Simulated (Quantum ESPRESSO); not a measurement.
# Band extrema and thermoelectric coefficients of NaGeI3 (invented, perovskite type), part 2 of 5

How do electrons and holes move in NaGeI3 (invented, perovskite type)? Find the band edges, their curvature and the transport coefficients against doping.

Quantum ESPRESSO 7.5; DFT PBE, scalar-relativistic, plane waves, GBRV ultrasoft pseudopotentials.

So far, gap on the ground-state mesh (eV): step 2 (a first look on a coarse mesh) 0.352.

## (3) Relaxation

Band edges move by tens of meV for each per cent of volume, so cell and ions are relaxed before anything is read from the bands.

Input file relax.in:

```
&CONTROL
  calculation   = 'vc-relax'
  prefix        = 'x'
  outdir        = './tmp'
  pseudo_dir    = './pseudo'
  tprnfor       = .true.
  tstress       = .true.
  forc_conv_thr = 2.0d-05
  etot_conv_thr = 1.0d-07
  nstep         = 40
/
&SYSTEM
  ibrav       = 0
  nat         = 5
  ntyp        = 3
  ecutwfc     = 45.0
  ecutrho     = 270.0
  occupations = 'fixed'
  nbnd        = 24
/
&ELECTRONS
  conv_thr         = 1.0d-11
  mixing_beta      = 0.7
  electron_maxstep = 100
/
&IONS
/
&CELL
  press_conv_thr = 0.1
/
ATOMIC_SPECIES
 Na     22.9898  Na.upf
 Ge     72.6300  Ge.upf
 I     126.9045  I.upf
CELL_PARAMETERS angstrom
     5.860000000    0.000000000    0.000000000
     0.000000000    5.860000000    0.000000000
     0.000000000    0.000000000    5.860000000
ATOMIC_POSITIONS crystal
 Na     0.000000000   0.000000000   0.000000000
 Ge     0.500000000   0.500000000   0.500000000
 I      0.500000000   0.500000000   0.000000000
 I      0.500000000   0.000000000   0.500000000
 I      0.000000000   0.500000000   0.500000000
K_POINTS automatic
 6 6 6 0 0 0
```

Command:

```console
> OMP_NUM_THREADS=1 mpirun -n 4 pw.x -nk 4 -in relax.in > relax.out
```

Log:

```text
[banner, memory and clock lines left out]
Program PWSCF v.7.5

     Message from routine setup:
     using ibrav=0 with symmetry is DISCOURAGED, use correct ibrav instead

     G-vector sticks info

     bravais-lattice index     =            0
     lattice parameter (alat)  =      11.0738  a.u.
     unit-cell volume          =    1357.9677 (a.u.)^3
     number of atoms/cell      =            5
     number of atomic types    =            3
     number of electrons       =        44.00
     number of Kohn-Sham states=           24
     kinetic-energy cutoff     =      45.0000  Ry
     charge density cutoff     =     270.0000  Ry
     scf convergence threshold =      1.0E-11
     mixing beta               =       0.7000
     number of iterations used =            8  plain     mixing
     energy convergence thresh.=      1.0E-07
     force convergence thresh. =      2.0E-05
     press convergence thresh. =      1.0E-01
     Exchange-correlation= SLA  PW   PBE  PBE
                           (   1   4   3   4   0   0   0)
     nstep                     =           40

     celldm(1)=  11.073795  celldm(2)=   0.000000  celldm(3)=   0.000000
     celldm(4)=   0.000000  celldm(5)=   0.000000  celldm(6)=   0.000000

     crystal axes: (cart. coord. in units of alat)
               a(1) = (   1.000000   0.000000   0.000000 )
               a(2) = (   0.000000   1.000000   0.000000 )
               a(3) = (   0.000000   0.000000   1.000000 )

     reciprocal axes: (cart. coord. in units 2 pi/alat)
               b(1) = (  1.000000  0.000000  0.000000 )
               b(2) = (  0.000000  1.000000  0.000000 )
               b(3) = (  0.000000  0.000000  1.000000 )

     PseudoPot. # 1 for Na read from file:
     ./pseudo/Na.upf
     Pseudo is Ultrasoft, Zval =  9.0
     Using radial grid of  819 points,  5 beta functions with:
                l(1) =   0
                l(2) =   0
                l(3) =   1
                l(4) =   1
                l(5) =   2
     Q(r) pseudized with  8 coefficients,  rinner =    1.250   1.250   1.250
                                                       1.250   1.250

     PseudoPot. # 2 for Ge read from file:
     ./pseudo/Ge.upf
     Pseudo is Ultrasoft + core correction, Zval = 14.0
     Using radial grid of  873 points,  6 beta functions with:
                l(1) =   0
                l(2) =   0
                l(3) =   1
                l(4) =   1
                l(5) =   2
                l(6) =   2
     Q(r) pseudized with  8 coefficients,  rinner =    1.400   1.400   1.400
                                                       1.400   1.400

     PseudoPot. # 3 for I  read from file:
     ./pseudo/I.upf
     Pseudo is Ultrasoft + core correction, Zval =  7.0
     Using radial grid of  893 points,  6 beta functions with:
                l(1) =   0
                l(2) =   0
                l(3) =   1
                l(4) =   1
                l(5) =   2
[...]
Q(r) pseudized with  8 coefficients,  rinner =    1.500   1.500   1.500
                                                       1.500   1.500

     atomic species   valence    mass     pseudopotential
     Na                9.00    22.98980     Na( 1.00)
     Ge               14.00    72.63000     Ge( 1.00)
     I                 7.00   126.90450     I ( 1.00)

     48 Sym. Ops., with inversion, found

   Cartesian axes

     site n.     atom                  positions (alat units)
         1        Na     tau(   1) = (   0.0000000   0.0000000   0.0000000  )
         2        Ge     tau(   2) = (   0.5000000   0.5000000   0.5000000  )
         3        I      tau(   3) = (   0.5000000   0.5000000   0.0000000  )
         4        I      tau(   4) = (   0.5000000   0.0000000   0.5000000  )
         5        I      tau(   5) = (   0.0000000   0.5000000   0.5000000  )

     number of k points=    20
                       cart. coord. in units 2pi/alat
        k(    1) = (   0.0000000   0.0000000   0.0000000), wk =   0.0092593
        k(    2) = (   0.0000000   0.0000000   0.1666667), wk =   0.0555556
        k(    3) = (   0.0000000   0.0000000   0.3333333), wk =   0.0555556
        k(    4) = (   0.0000000   0.0000000  -0.5000000), wk =   0.0277778
        k(    5) = (   0.0000000   0.1666667   0.1666667), wk =   0.1111111
        k(    6) = (   0.0000000   0.1666667   0.3333333), wk =   0.2222222
        k(    7) = (   0.0000000   0.1666667  -0.5000000), wk =   0.1111111
        k(    8) = (   0.0000000   0.3333333   0.3333333), wk =   0.1111111
        k(    9) = (   0.0000000   0.3333333  -0.5000000), wk =   0.1111111
        k(   10) = (   0.0000000  -0.5000000  -0.5000000), wk =   0.0277778
        k(   11) = (   0.1666667   0.1666667   0.1666667), wk =   0.0740741
        k(   12) = (   0.1666667   0.1666667   0.3333333), wk =   0.2222222
        k(   13) = (   0.1666667   0.1666667  -0.5000000), wk =   0.1111111
        k(   14) = (   0.1666667   0.3333333   0.3333333), wk =   0.2222222
        k(   15) = (   0.1666667   0.3333333  -0.5000000), wk =   0.2222222
        k(   16) = (   0.1666667  -0.5000000  -0.5000000), wk =   0.0555556
[...]
Dense  grid:   101673 G-vectors     FFT dimensions: (  60,  60,  60)

     Smooth grid:    55467 G-vectors     FFT dimensions: (  48,  48,  48)

     Check: negative core charge=   -0.000002

     Initial potential from superposition of free atoms

     starting charge      43.9925, renormalised to      44.0000
     Starting wfcs are   26 randomized atomic wfcs

     per-process dynamical memory:    85.9 Mb

     Self-consistent Calculation

     iteration #  1     ecut=    45.00 Ry     beta= 0.70
     Davidson diagonalization with overlap
     ethr =  1.00E-02,  avg # of iterations =  2.0

     Threshold (ethr) on eigenvalues was too large:
     Diagonalizing with lowered threshold

     Davidson diagonalization with overlap
     ethr =  2.06E-04,  avg # of iterations =  2.3

     total energy              =    -506.12677683 Ry
     estimated scf accuracy    <       0.08065118 Ry

     iteration #  2     ecut=    45.00 Ry     beta= 0.70
     Davidson diagonalization with overlap
     ethr =  1.83E-04,  avg # of iterations =  2.2

     total energy              =    -506.14466279 Ry
     estimated scf accuracy    <       0.02093794 Ry

     iteration #  3     ecut=    45.00 Ry     beta= 0.70
     Davidson diagonalization with overlap
     ethr =  4.76E-05,  avg # of iterations =  3.3

     total energy              =    -506.14963467 Ry
     estimated scf accuracy    <       0.00083656 Ry

     iteration #  4     ecut=    45.00 Ry     beta= 0.70
[...]
l(1) =   0
                l(2) =   0
                l(3) =   1
                l(4) =   1
                l(5) =   2
                l(6) =   2
     Q(r) pseudized with  8 coefficients,  rinner =    1.500   1.500   1.500
                                                       1.500   1.500

     atomic species   valence    mass     pseudopotential
     Na                9.00    22.98980     Na( 1.00)
     Ge               14.00    72.63000     Ge( 1.00)
     I                 7.00   126.90450     I ( 1.00)

     48 Sym. Ops., with inversion, found

   Cartesian axes

     site n.     atom                  positions (alat units)
         1        Na     tau(   1) = (   0.0000000   0.0000000   0.0000000  )
         2        Ge     tau(   2) = (   0.5035069   0.5035069   0.5035069  )
         3        I      tau(   3) = (   0.5035069   0.5035069   0.0000000  )
         4        I      tau(   4) = (   0.5035069   0.0000000   0.5035069  )
         5        I      tau(   5) = (   0.0000000   0.5035069   0.5035069  )

     number of k points=    20
                       cart. coord. in units 2pi/alat
[...]
k(   13) = (   0.1655058   0.1655058  -0.4965175), wk =   0.1111111
        k(   14) = (   0.1655058   0.3310117   0.3310117), wk =   0.2222222
        k(   15) = (   0.1655058   0.3310117  -0.4965175), wk =   0.2222222
        k(   16) = (   0.1655058  -0.4965175  -0.4965175), wk =   0.0555556
        k(   17) = (   0.3310117   0.3310117   0.3310117), wk =   0.0740741
        k(   18) = (   0.3310117   0.3310117  -0.4965175), wk =   0.1111111
        k(   19) = (   0.3310117  -0.4965175  -0.4965175), wk =   0.0555556
        k(   20) = (  -0.4965175  -0.4965175  -0.4965175), wk =   0.0092593

     Dense  grid:   103959 G-vectors     FFT dimensions: (  60,  60,  60)

     Smooth grid:    56619 G-vectors     FFT dimensions: (  48,  48,  48)

     Check: negative core charge=   -0.000002

     Initial potential from superposition of free atoms

     starting charge      43.9925, renormalised to      44.0000
     Starting wfcs are   26 randomized atomic wfcs

     per-process dynamical memory:    86.7 Mb

     Self-consistent Calculation

[...]
c_bands:  1 eigenvalues not converged
     c_bands:  1 eigenvalues not converged
[...]
total energy              =    -506.15007914 Ry
[...]
iteration #  4     ecut=    45.00 Ry     beta= 0.70
     Davidson diagonalization with overlap
     ethr =  2.32E-06,  avg # of iterations =  3.1

     total energy              =    -506.15027447 Ry
     estimated scf accuracy    <       0.00004232 Ry

     iteration #  5     ecut=    45.00 Ry     beta= 0.70
     Davidson diagonalization with overlap
     ethr =  9.62E-08,  avg # of iterations =  3.6

     total energy              =    -506.15028516 Ry
     estimated scf accuracy    <       0.00000220 Ry

     iteration #  6     ecut=    45.00 Ry     beta= 0.70
     Davidson diagonalization with overlap
     ethr =  5.00E-09,  avg # of iterations =  3.9

     total energy              =    -506.15028630 Ry
     estimated scf accuracy    <       0.00000010 Ry

     iteration #  7     ecut=    45.00 Ry     beta= 0.70
     Davidson diagonalization with overlap
     ethr =  2.32E-10,  avg # of iterations =  5.2

     total energy              =    -506.15028640 Ry
     estimated scf accuracy    <       0.00000002 Ry

     iteration #  8     ecut=    45.00 Ry     beta= 0.70
     Davidson diagonalization with overlap
     ethr =  4.86E-11,  avg # of iterations =  2.9

     total energy              =    -506.15028641 Ry
     estimated scf accuracy    <          1.4E-09 Ry

     iteration #  9     ecut=    45.00 Ry     beta= 0.70
     Davidson diagonalization with overlap
     ethr =  3.12E-12,  avg # of iterations =  4.4

     total energy              =    -506.15028641 Ry
     estimated scf accuracy    <          1.5E-10 Ry

     iteration # 10     ecut=    45.00 Ry     beta= 0.70
     Davidson diagonalization with overlap
     ethr =  3.49E-13,  avg # of iterations =  4.5

     total energy              =    -506.15028641 Ry
     estimated scf accuracy    <          4.2E-11 Ry

     iteration # 11     ecut=    45.00 Ry     beta= 0.70
     Davidson diagonalization with overlap
     ethr =  1.00E-13,  avg # of iterations =  2.5

     End of self-consistent calculation

[...]
k = 0.0000 0.0000 0.3310 (  7076 PWs)   bands (ev):

[...]
k = 0.0000 0.0000-0.4965 (  7032 PWs)   bands (ev):

[...]
k = 0.0000 0.1655 0.1655 (  7055 PWs)   bands (ev):

[...]
k = 0.0000 0.1655 0.3310 (  7062 PWs)   bands (ev):

[...]
k = 0.0000 0.1655-0.4965 (  7064 PWs)   bands (ev):

[...]
k = 0.0000 0.3310 0.3310 (  7067 PWs)   bands (ev):

[...]
k = 0.0000 0.3310-0.4965 (  7078 PWs)   bands (ev):

[...]
k = 0.0000-0.4965-0.4965 (  7120 PWs)   bands (ev):

[...]
k = 0.1655 0.1655 0.1655 (  7055 PWs)   bands (ev):

[...]
k = 0.1655 0.1655 0.3310 (  7063 PWs)   bands (ev):

[...]
k = 0.1655 0.1655-0.4965 (  7102 PWs)   bands (ev):

[...]
k = 0.1655 0.3310 0.3310 (  7062 PWs)   bands (ev):

[...]
k = 0.1655 0.3310-0.4965 (  7082 PWs)   bands (ev):

[...]
k = 0.1655-0.4965-0.4965 (  7084 PWs)   bands (ev):

[...]
k = 0.3310 0.3310 0.3310 (  7091 PWs)   bands (ev):

[...]
k = 0.3310 0.3310-0.4965 (  7068 PWs)   bands (ev):

[...]
-22.0355  -9.3982  -9.2547  -9.1811  -5.7328  -0.0310   0.0684   0.0864
     0.2648   0.7599   1.8098   1.8790   1.9988   2.2472   3.8771   4.9292

          k = 0.3310-0.4965-0.4965 (  7060 PWs)   bands (ev):

   -50.4767 -22.3747 -22.3747 -22.3747 -22.0443 -22.0442 -22.0356 -22.0355
   -22.0355  -9.2926  -9.2524  -9.2524  -5.8999  -0.0982   0.0393   0.0393
     0.4688   1.1989   1.8988   1.8988   2.1245   2.7045   3.7610   3.7610

          k =-0.4965-0.4965-0.4965 (  7088 PWs)   bands (ev):

   -50.4767 -22.3747 -22.3747 -22.3747 -22.0442 -22.0442 -22.0356 -22.0356
   -22.0356  -9.2502  -9.2502  -9.2502  -6.0764  -0.0764  -0.0764  -0.0764
     1.2022   1.2022   2.1276   2.1276   2.1276   3.1730   3.6204   3.6204

     highest occupied, lowest unoccupied level (ev):     3.1730    3.6204

!    total energy              =    -506.15028641 Ry
     estimated scf accuracy    <          8.0E-14 Ry

     The total energy is the sum of the following terms:
     one-electron contribution =    -284.04552963 Ry
     hartree contribution      =     161.80248906 Ry
     xc contribution           =    -217.74391189 Ry
     ewald contribution        =    -166.16333394 Ry

     convergence has been achieved in  11 iterations

     Forces acting on atoms (cartesian axes, Ry/au):

     atom    1 type  1   force =     0.00000000    0.00000000    0.00000000
     atom    2 type  2   force =     0.00000000    0.00000000    0.00000000
     atom    3 type  3   force =     0.00000000    0.00000000    0.00000000
     atom    4 type  3   force =     0.00000000    0.00000000    0.00000000
     atom    5 type  3   force =     0.00000000    0.00000000    0.00000000

     Total force =     0.000000     Total SCF correction =     0.000000

     Computing stress (Cartesian axis) and pressure

          total   stress  (Ry/bohr**3)                   (kbar)     P=        0.01
   0.00000005   0.00000000   0.00000000            0.01        0.00        0.00
   0.00000000   0.00000005   0.00000000            0.00        0.01        0.00
   0.00000000   0.00000000   0.00000005            0.00        0.00        0.01

     XML data file, charge density, pseudopotentials, collected wavefunctions
```

Run time: 2.4 min. Hardware: 4 MPI ranks of Arm Neoverse V2, shared host; peak memory 0.22 GiB.

The steps of the relaxation:

```tsv
step	energy less that of the first step (eV)	largest force (eV/Å)	volume (Å³)
1	0.0000	0.0000	201.23
2	-0.0010	0.0000	201.64
3	-0.0020	0.0000	202.10
4	-0.0032	0.0000	202.79
5	-0.0045	0.0000	203.82
6	-0.0053	0.0000	205.38
7	-0.0053	0.0000	205.49
8	-0.0053	0.0000	205.49
9	-0.0058	0.0000	205.49
```

```tsv
conventional cell, symmetrised	before	after	change
a (Å)	5.860	5.901	+0.7 %
b (Å)	5.860	5.901	+0.7 %
c (Å)	5.860	5.901	+0.7 %
volume (Å³/atom)	40.25	41.10	+2.1 %
```

This step gave:

| Property | Result |
| --- | --- |
| free energy | -6886.5255 eV |
| energy per atom | -1377.3051 eV |
| volume per atom | 41.10 Å³ |
| pressure | 0.001 GPa |
| gap on the ground-state mesh | 0.4474 eV |

The cell grew by 2.1 % in volume.

[end of part 2 of 5]

[Launcher and loader lines and one remark on files are left out of these logs.]

[Logs are printed without paths, hosts, clocks, repeated set-up lines and the standing remarks that a program may print on its own settings, such as how far it seeks lower states.]

[Hosts, paths, dates, database ids (printed as entryN), source tags and the programs' standing remarks are cut or masked in the printed files.]
